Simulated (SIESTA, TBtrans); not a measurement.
# Transport through 1 layer of CaO(001) between Li(100) leads, first of a series, part 2 of 4

Aim: the trend of the conductance over a series that starts from 1 layer of CaO(001) between Li(100) leads. The current runs along the third cell vector; the first and last atoms are layers of the leads.

SIESTA 5.4.2 and TBtrans 5.4.2; PBE, numerical atomic orbitals (DZP), PseudoDojo norm-conserving files converted to PSML; Green functions with half-infinite leads (the session's first sound run).

So far. Step 2 (The electrode): SIESTA lists orbital radii in bohr. The longest on the lead's atoms, 8.99 bohr, is 4.76 Å, so two such orbitals overlap up to 9.51 Å; the nearest atoms of layers two apart are 8.94 Å apart. The projectors of the pseudopotentials let the Hamiltonian reach a little farther than the overlap. Step 3 (Self-consistent junction, 0 V, 15 atoms, case layers 1): This run is periodic; the leads' self-energies come in only at the next step.

### Step 4. T(E) at 0 V, 15 atoms, case layers 1

This step: PBE, numerical atomic orbitals (DZP), PseudoDojo norm-conserving files converted to PSML; Hamiltonian of the periodic cell between leads' self-energies (TBtrans 5.4.2).

With the Hamiltonian fixed, the transmission follows on an energy grid along the real axis; no further self-consistency is needed.

The input, TBT.fdf:

```
TS.Voltage 0 eV
TBT.HS DEV.TSHS
%block TBT.k
  14 0 0 0.0
  0 14 0 0.0
  0 0 1 0.0
%endblock TBT.k
%block TBT.Contour.line
  from -1.02 eV to 1.02 eV
  delta 0.04 eV
  method mid-rule
%endblock TBT.Contour.line
TBT.T.Bulk true
TBT.DOS.Gf true
TBT.T.Eig 0
TBT.Elecs.Eta 0.0001 eV
%include DEV.fdf
```

On the command line:

```bash
OMP_NUM_THREADS=1 mpirun -n 4 tbtrans TBT.fdf > s0.tbt0.out
```

Output:

```text
[set-up: chosen lines alone; mixer, timer, moment and ruler lines and repeats of a warning are left out throughout]
                           *  WELCOME TO TBtrans  *
reinit: Reading from file TBT.fdf
reinit: System Label: DEV
tbt: Number of transport k-points = 100
tbt: Electronic temperature (reference)             =  300.0000 K
tbt: No applied bias
tbt:           >> Electrodes <<
tbt: >> Left
tbt:   Chemical shift                               =    0.000000 eV
tbt:   Electronic temperature                       =  300.000000 K
tbt:   Electrode self-energy imaginary Eta          =  0.1000E-03 eV
tbt: >> Right
tbt:   Chemical shift                               =    0.000000 eV
tbt:   Electronic temperature                       =  300.000000 K
tbt:   Electrode self-energy imaginary Eta          =  0.1000E-03 eV
ts:              >> TBtrans contour <<
 Left principal cell is extending out with 64 elements:
    Atom 4 connects with atom 1
    Orbital 23 connects with orbital 5
    Hamiltonian value: |H(23,2357)|@R=2 =  0.223E-02 eV
    Overlap          :  S(23,2357)|@R=2 = -0.655E-05
 Right principal cell is extending out with 64 elements:
    Atom 1 connects with atom 4
    Orbital 5 connects with orbital 23
    Hamiltonian value: |H(5,3551)|@R=-2 =  0.223E-02 eV
    Overlap          :  S(5,3551)|@R=-2 = -0.655E-05
Region (7): [A]-device
  [ 5 -- 11 ]
  [ 1 -- 4 ]
  [ 5 -- 11 ]
  [ 12 -- 15 ]
Region (2): [TRI] device region
tbt: [memory] sum of electrode and sparse: 1.870 MB
tbt: Estimated file size of DEV.TBT.nc: 2.011 MB
[...]
Currents (ensure entire Fermi function window):
Left -> Right, V [V] / I [A]:  0.00000     V /  0.00000     A
Left -> Right, V [V] / P [W]:  0.00000     V /  0.00000     W
```

Run time: 4.3 s. Hardware: 4 MPI ranks of Arm Neoverse V2, shared host; peak memory 0.17 GiB.

This step gave:

```
transmission at the Fermi level : 0.2089
open channels of the lead       : 1.229
conductance                     : 0.2083 G₀
conductance per area            : 1.36e14 S/m²
thermopower                     : -5.239 μV/K
```

One spin. The transmission by energy, zero at the Fermi level:

energy (eV), transmission and a bar from the least value:
```
   -1.000      0.095 
   -0.920      0.102 #
   -0.880      0.105 ##
   -0.800      0.110 ###
   -0.720      0.117 ####
   -0.640      0.123 #####
   -0.600      0.126 ######
   -0.520      0.131 #######
   -0.440      0.137 ########
   -0.360      0.150 ##########
   -0.320      0.156 ###########
   -0.240      0.170 ##############
   -0.160      0.183 ################
   -0.120      0.189 #################
   -0.040      0.203 ###################
    0.000      0.209 #####################
    0.040      0.215 ######################
    0.120      0.224 #######################
    0.160      0.230 ########################
    0.240      0.246 ###########################
    0.320      0.246 ###########################
    0.360      0.245 ###########################
    0.400      0.253 #############################
    0.440      0.241 ##########################
    0.520      0.213 #####################
    0.600      0.231 #########################
    0.640      0.236 #########################
    0.720      0.231 ########################
    0.800      0.255 #############################
    0.840      0.261 ##############################
    0.880      0.259 ##############################
    0.920      0.222 #######################
    1.000      0.222 #######################
```

At the mean Fermi level; k in fractions of b1, b2. Transmission by k, the first 40 of 100 rows:

```csv
k1,k2,weight,t
-0.4286,0,0.0102,0.5624
-0.3571,0,0.0102,0.005271
-0.2857,0,0.0102,0.09656
-0.2143,0,0.0102,0.2394
-0.1429,0,0.0102,0.3946
-0.07143,0,0.0102,0.5166
0,0,0.005102,0.5627
0.5,0,0.005102,0.7405
-0.4286,0.07143,0.0102,0.4972
-0.3571,0.07143,0.0102,0.006961
-0.2857,0.07143,0.0102,0.09705
-0.2143,0.07143,0.0102,0.2312
-0.1429,0.07143,0.0102,0.3704
-0.07143,0.07143,0.0102,0.4765
0,0.07143,0.0102,0.5166
0.07143,0.07143,0.0102,0.4765
0.1429,0.07143,0.0102,0.3704
0.2143,0.07143,0.0102,0.2312
0.2857,0.07143,0.0102,0.09705
0.3571,0.07143,0.0102,0.006961
0.4286,0.07143,0.0102,0.4972
0.5,0.07143,0.0102,0.679
-0.4286,0.1429,0.0102,0.3605
-0.3571,0.1429,0.0102,0.00942
-0.2857,0.1429,0.0102,0.08864
-0.2143,0.1429,0.0102,0.1973
-0.1429,0.1429,0.0102,0.3004
-0.07143,0.1429,0.0102,0.3704
0,0.1429,0.0102,0.3946
0.07143,0.1429,0.0102,0.3704
0.1429,0.1429,0.0102,0.3004
0.2143,0.1429,0.0102,0.1973
0.2857,0.1429,0.0102,0.08864
0.3571,0.1429,0.0102,0.00942
0.4286,0.1429,0.0102,0.3605
0.5,0.1429,0.0102,0.5597
-0.4286,0.2143,0.0102,0.1866
-0.3571,0.2143,0.0102,0.007308
-0.2857,0.2143,0.0102,0.06342
-0.2143,0.2143,0.0102,0.1356
```

Mulliken DOS an atom, one spin over height of the atomic layer and energy from the Fermi level.

Ten even steps from '0' (0.024 states/eV) to '9' (0.305 states/eV), each cell a mean:
```
560676
780797
880798
870798
880798
770786
880897
980796
980797
870796
960696
860686
860686
750585
750574
640563
640463
640463
640463
530463
531454
531454
```
Columns: height of the atomic layer (Å) from 7.74 to 16.9 (not evenly spaced); rows upwards: energy from the Fermi level (eV) from -1 to 1.

One spin. Table of open channels of the lead by energy, zero at the Fermi level:

| energy (eV) | open channels of the lead |
| --- | --- |
| -1.000 | 0.903 |
| -0.960 | 0.903 |
| -0.880 | 0.903 |
| -0.840 | 0.903 |
| -0.800 | 0.943 |
| -0.720 | 0.984 |
| -0.680 | 0.984 |
| -0.640 | 0.984 |
| -0.560 | 0.984 |
| -0.520 | 1.03 |
| -0.440 | 1.03 |
| -0.400 | 1.05 |
| -0.360 | 1.09 |
| -0.280 | 1.11 |
| -0.240 | 1.15 |
| -0.200 | 1.15 |
| -0.120 | 1.19 |
| -0.080 | 1.19 |
| -0.040 | 1.23 |
| 0.000 | 1.23 |
| 0.040 | 1.23 |
| 0.080 | 1.23 |
| 0.120 | 1.23 |
| 0.200 | 1.31 |
| 0.240 | 1.31 |
| 0.280 | 1.30 |
| 0.360 | 1.26 |
| 0.400 | 1.32 |
| 0.440 | 1.28 |
| 0.520 | 1.22 |
| 0.560 | 1.22 |
| 0.640 | 1.26 |
| 0.680 | 1.18 |
| 0.720 | 1.18 |
| 0.800 | 1.24 |
| 0.840 | 1.20 |
| 0.880 | 1.20 |
| 0.960 | 1.04 |
| 1.000 | 1.04 |

One spin; device region. Density of states, device against energy, zero at the Fermi level; read off at these points:

energy (eV), density of states, device (states/eV) and a bar from the least value:
```
   -1.000       0.88 #
   -0.960       0.89 #
   -0.880       0.87 #
   -0.840       0.86 
   -0.800       0.89 #
   -0.720       0.93 ###
   -0.680       0.94 ####
   -0.640       0.93 ####
   -0.560       0.92 ###
   -0.520       0.93 ####
   -0.440       0.95 ####
   -0.400       0.97 #####
   -0.360       1.02 ########
   -0.280       1.07 ###########
   -0.240       1.13 ##############
   -0.200       1.15 ###############
   -0.120       1.21 ##################
   -0.080       1.22 ##################
   -0.040       1.27 ####################
    0.000       1.28 #####################
    0.040       1.28 #####################
    0.080       1.27 #####################
    0.120       1.27 #####################
    0.200       1.37 ##########################
    0.240       1.39 ###########################
    0.280       1.37 ##########################
    0.320       1.40 ###########################
    0.360       1.32 #######################
    0.400       1.42 ############################
    0.440       1.37 ##########################
    0.520       1.25 ####################
    0.560       1.29 ######################
    0.640       1.45 ##############################
    0.680       1.28 #####################
    0.720       1.30 ######################
    0.800       1.38 ##########################
    0.840       1.37 ##########################
    0.880       1.35 #########################
    0.960       1.06 ##########
    1.000       1.07 ###########
```

The conductance is 0.208 G0. The thermopower is negative, since T(E) rises through the Fermi level. By hand: With G0 = 2e²/h = 77.48 µS, G = 0.208 × 77.48 µS = 16.1 µS, a resistance of 61.9 kΩ a cell. Mott's formula S = −(π²k²T/3e) d ln T/dE has the factor 7.33 µV/K × eV at 300 K; T(−0.05 eV) = 0.2007 and T(+0.05 eV) = 0.2156 give a slope of 0.716 per eV and S ≈ -5.25 µV/K, against -5.24 from the full integral. Per area that is a resistance of 0.00733 Ω µm², or 6.08 fΩ m² once the contact resistance of the lead's 1.225 channels (thermal mean) is taken off.

### Step 5. Self-consistent junction, 0 V, 16 atoms, case layers 2

This step: PBE, numerical atomic orbitals (DZP), PseudoDojo norm-conserving files converted to PSML; periodic run of the junction (SIESTA 5.4.2).

System of this step: 2 layers of CaO(001) between Li(100) leads. The cell holds 16 atoms: 12 Li, 2 O and 2 Ca. Its edges and angles: a = 3.440 Å, b = 3.440 Å, c = 25.340 Å, α = 90.0°, β = 90.0°, γ = 90.0°. Regions: left electrode layer, 4 atoms (4 Li); scattering region, 8 atoms (4 Li, 2 O and 2 Ca); right electrode layer, 4 atoms (4 Li). The structure's axis is c.

Changed here: layers 2.

The input, DEV.fdf:

```
SystemLabel DEV
NumberOfAtoms 16
NumberOfSpecies 3
%block ChemicalSpeciesLabel
  1 3 Li
  2 8 O
  3 20 Ca
%endblock ChemicalSpeciesLabel
LatticeConstant 1.0 Ang
%block LatticeVectors
  3.440000 0.000000 0.000000
  0.000000 3.440000 0.000000
  0.000000 0.000000 25.340000
%endblock LatticeVectors
AtomicCoordinatesFormat Ang
%block AtomicCoordinatesAndAtomicSpecies
  0.000000 0.000000 0.860000 1
  1.720000 1.720000 2.580000 1
  0.000000 0.000000 4.300000 1
  1.720000 1.720000 6.020000 1
  0.000000 0.000000 7.740000 1
  1.720000 1.720000 9.460000 1
  1.720000 1.720000 11.460000 2
  0.000000 0.000000 11.460000 3
  0.000000 0.000000 13.880000 2
  1.720000 1.720000 13.880000 3
  0.000000 0.000000 15.880000 1
  1.720000 1.720000 17.600000 1
  0.000000 0.000000 19.320000 1
  1.720000 1.720000 21.040000 1
  0.000000 0.000000 22.760000 1
  1.720000 1.720000 24.480000 1
%endblock AtomicCoordinatesAndAtomicSpecies
XC.Functional GGA
XC.Authors PBE
PAO.BasisSize DZP
PAO.EnergyShift 0.01 Ry
PAO.SplitNorm 0.15
Mesh.Cutoff 300 Ry
ElectronicTemperature 300 K
Spin non-polarized
MaxSCFIterations 200
SCF.MustConverge true
SCF.DM.Tolerance 0.0001
SCF.H.Tolerance 0.001 eV
SCF.Mixer.Method Pulay
SCF.Mixer.Weight 0.05
SCF.Mixer.History 10
WriteMullikenPop 1
PAO.Polarization.NonPerturbative true
%block kgrid.MonkhorstPack
  8 0 0 0.0
  0 8 0 0.0
  0 0 2 0.0
%endblock kgrid.MonkhorstPack
%block TS.Elecs
  Left
  Right
%endblock TS.Elecs
%block TS.Elec.Left
  HS ELEC.TSHS
  DM-init bulk
  chemical-potential Left
  semi-inf-direction -A3
  electrode-position 1
  bulk true
  Eta 0.0001 eV
  Out-of-core true
  tbt.Out-of-core false
%endblock TS.Elec.Left
%block TS.Elec.Right
  HS ELEC.TSHS
  DM-init bulk
  chemical-potential Right
  semi-inf-direction +A3
  electrode-position end -1
  bulk true
  Eta 0.0001 eV
  Out-of-core true
  tbt.Out-of-core false
%endblock TS.Elec.Right
%block TS.ChemPots
  Left
  Right
%endblock TS.ChemPots
%block TS.ChemPot.Left
  mu V/2
  contour.eq
    begin
      C-Left
      T-Left
    end
%endblock TS.ChemPot.Left
%block TS.Contour.C-Left
  part circle
  from -70.0 eV + V/2 to -10 kT + V/2
  points 40
  method g-legendre
%endblock TS.Contour.C-Left
%block TS.Contour.T-Left
  part tail
  from prev to inf
  points 10
  method g-fermi
%endblock TS.Contour.T-Left
%block TS.ChemPot.Right
  mu -V/2
  contour.eq
    begin
      C-Right
      T-Right
    end
%endblock TS.ChemPot.Right
%block TS.Contour.C-Right
  part circle
  from -70.0 eV - V/2 to -10 kT - V/2
  points 40
  method g-legendre
%endblock TS.Contour.C-Right
%block TS.Contour.T-Right
  part tail
  from prev to inf
  points 10
  method g-fermi
%endblock TS.Contour.T-Right
TS.Elecs.Neglect.Principal true
TS.Contours.Eq.Pole 2.5 eV
%block TS.Contours.nEq
  neq
%endblock TS.Contours.nEq
%block TS.Contour.nEq.neq
  part line
  from -|V|/2 - 5 kT to |V|/2 + 5 kT
  delta 0.02 eV
  method mid-rule
%endblock TS.Contour.nEq.neq
Diag.ParallelOverK true
SaveElectrostaticPotential true
DM.UseSaveDM true
SolutionMethod diagon
TS.HS.Save true
```

On the command line:

```bash
OMP_NUM_THREADS=1 mpirun -n 4 siesta DEV.fdf > s1.scf0.out
```

Output:

```text
[...]
initatomlists: Number of atoms, orbitals, and projectors:     16   116   158
siesta: k-grid: Number of k-points = 77
Attempting to read DM from file... Failed...
InitMesh: MESH = 36 x 36 x 270 = 349920
[...]
iscf     Eharris(eV)        E_KS(eV)     FreeEng(eV)     dDmax    Ef(eV) dHmax(eV)
[...]
scf:   13    -5359.154140    -5359.152451    -5359.159733  0.003316 -5.769711  0.107867
   scf:   14    -5359.152654    -5359.152660    -5359.159911  0.001269 -5.770282  0.016931
   scf:   15    -5359.152690    -5359.152679    -5359.159922  0.000467 -5.770175  0.002651
   scf:   16    -5359.152676    -5359.152677    -5359.159922  0.000048 -5.770110  0.000378
[...]
SCF Convergence by DM+H criterion
max |DM_out - DM_in|         :     0.0000481004
max |H_out - H_in|      (eV) :     0.0003784901
SCF cycle converged after 16 iterations
siesta:         Total =   -5359.152677
siesta:         Fermi =      -5.770110
Job completed
```

Elapsed: 17 s, on 4 MPI ranks; peak memory 0.89 GiB.

Counted from each run's Fermi level, the end layer's on-site energies lie 0.0091 eV from those of the bulk electrode, a small step on average.

### Step 6. Transmission at zero bias, 16 atoms, case layers 2

This step: PBE, numerical atomic orbitals (DZP), PseudoDojo norm-conserving files converted to PSML; Hamiltonian of the periodic cell between leads' self-energies (TBtrans 5.4.2).

TBT.fdf is that of step 4.

On the command line:

```bash
OMP_NUM_THREADS=1 mpirun -n 4 tbtrans TBT.fdf > s1.tbt0.out
```

Output:

```text
[set-up: chosen lines alone; mixer, timer, moment and ruler lines and repeats of a warning are left out throughout]
                           *  WELCOME TO TBtrans  *
reinit: Reading from file TBT.fdf
reinit: System Label: DEV
tbt: Number of transport k-points = 100
tbt: Electronic temperature (reference)             =  300.0000 K
tbt: No applied bias
tbt:           >> Electrodes <<
tbt: >> Left
tbt:   Chemical shift                               =    0.000000 eV
tbt:   Electronic temperature                       =  300.000000 K
[...]
Overlap          :  S(23,2357)|@R=2 = -0.655E-05
 Right principal cell is extending out with 64 elements:
    Atom 1 connects with atom 4
    Orbital 5 connects with orbital 23
    Hamiltonian value: |H(5,3551)|@R=-2 =  0.223E-02 eV
    Overlap          :  S(5,3551)|@R=-2 = -0.655E-05
Region (8): [A]-device
  [ 5 -- 12 ]
  [ 1 -- 4 ]
  [ 13 -- 16 ]
Region (2): [TRI] device region
tbt: [memory] sum of electrode and sparse: 2.136 MB
tbt: Estimated file size of DEV.TBT.nc: 2.322 MB
[...]
Currents (ensure entire Fermi function window):
Left -> Right, V [V] / I [A]:  0.00000     V /  0.00000     A
Left -> Right, V [V] / P [W]:  0.00000     V /  0.00000     W
```

Run time: 4.7 s. Hardware: 4 MPI ranks; peak memory 0.18 GiB.

One spin. The transmission by energy, zero at the Fermi level:

```
energy (eV)  transmission
     -1.000        0.0175
     -0.920        0.0180
     -0.880        0.0182
     -0.800        0.0187
     -0.720        0.0191
     -0.640        0.0197
     -0.600        0.0200
     -0.520        0.0206
     -0.440        0.0212
     -0.360        0.0219
     -0.320        0.0222
     -0.240        0.0231
     -0.160        0.0239
     -0.120        0.0244
     -0.040        0.0254
      0.000        0.0259
      0.040        0.0264
      0.120        0.0274
      0.160        0.0280
      0.240        0.0294
      0.320        0.0308
      0.360        0.0315
      0.440        0.0330
      0.520        0.0347
      0.600        0.0364
      0.640        0.0373
      0.720        0.0389
      0.800        0.0408
      0.880        0.0427
      0.920        0.0435
      1.000        0.0455
```

The conductance is 0.0259 G0, 0.12 times that of the case layers 1. The thermopower is negative, since T(E) rises through the Fermi level. By hand: Mott's formula S = −(π²k²T/3e) d ln T/dE has the factor 7.33 µV/K × eV at 300 K; T(−0.05 eV) = 0.02524 and T(+0.05 eV) = 0.02650 give a slope of 0.487 per eV and S ≈ -3.57 µV/K, against -3.58 from the full integral. Per area that is a resistance of 0.0590 Ω µm².

### Step 7. Self-consistent junction, 0 V, 19 atoms, case layers 3

This step: PBE, numerical atomic orbitals (DZP), PseudoDojo norm-conserving files converted to PSML; periodic run of the junction (SIESTA 5.4.2).

System of this step: 3 layers of CaO(001) between Li(100) leads. The cell holds 19 atoms: 13 Li, 3 O and 3 Ca. Cell: a = 3.440 Å, b = 3.440 Å, c = 29.480 Å, α = 90.0°, β = 90.0°, γ = 90.0°. Regions: left electrode layer, 4 atoms (4 Li); scattering region, 11 atoms (5 Li, 3 O and 3 Ca); right electrode layer, 4 atoms (4 Li). The structure's axis is c.

Changed here: layers 3.

Changes to DEV.fdf since step 5:

```diff
@@ -1,3 +1,3 @@
 SystemLabel DEV
-NumberOfAtoms 16
+NumberOfAtoms 19
 NumberOfSpecies 3
@@ -12,3 +12,3 @@
   0.000000 3.440000 0.000000
-  0.000000 0.000000 25.340000
+  0.000000 0.000000 29.480000
 %endblock LatticeVectors
@@ -26,8 +26,11 @@
   1.720000 1.720000 13.880000 3
-  0.000000 0.000000 15.880000 1
-  1.720000 1.720000 17.600000 1
-  0.000000 0.000000 19.320000 1
-  1.720000 1.720000 21.040000 1
-  0.000000 0.000000 22.760000 1
-  1.720000 1.720000 24.480000 1
+  1.720000 1.720000 16.300000 2
+  0.000000 0.000000 16.300000 3
+  1.720000 1.720000 18.300000 1
+  0.000000 0.000000 20.020000 1
+  1.720000 1.720000 21.740000 1
+  0.000000 0.000000 23.460000 1
+  1.720000 1.720000 25.180000 1
+  0.000000 0.000000 26.900000 1
+  1.720000 1.720000 28.620000 1
 %endblock AtomicCoordinatesAndAtomicSpecies
```

On the command line:

```bash
OMP_NUM_THREADS=1 mpirun -n 4 siesta DEV.fdf > s2.scf0.out
```

Output:

```text
[...]
initatomlists: Number of atoms, orbitals, and projectors:     19   144   197
siesta: k-grid: Number of k-points = 77
Attempting to read DM from file... Failed...
InitMesh: MESH = 36 x 36 x 320 = 414720
[...]
iscf     Eharris(eV)        E_KS(eV)     FreeEng(eV)     dDmax    Ef(eV) dHmax(eV)
[...]
scf:   17    -7059.620621    -7059.620620    -7059.639028  0.000058 -5.712807  0.002540
   scf:   18    -7059.620620    -7059.620620    -7059.639028  0.000030 -5.712800  0.002659
   scf:   19    -7059.620616    -7059.620618    -7059.639029  0.000243 -5.712619  0.001347
   scf:   20    -7059.620615    -7059.620616    -7059.639029  0.000043 -5.712590  0.000905
[...]
SCF Convergence by DM+H criterion
max |DM_out - DM_in|         :     0.0000429747
max |H_out - H_in|      (eV) :     0.0009049800
SCF cycle converged after 20 iterations
siesta:         Total =   -7059.620616
siesta:         Fermi =      -5.712590
Job completed
```

It took 25 s on 4 MPI ranks; peak memory 0.94 GiB.

Counted from each run's Fermi level, the end layer's on-site energies lie 6.9e-4 eV from those of the bulk electrode, a small step on average.

(Continued in part 3 of 4.)

[Logs are printed without paths, hosts, clocks, repeated set-up lines and the standing remarks that a program may print on its own settings, such as how far it seeks lower states.]

[Hosts, paths, dates, database ids (printed as entryN), source tags and the programs' standing remarks are cut or masked in the printed files.]

[The hand estimate by Mott's formula is printed only where it lies within 25 % of the full integral.]
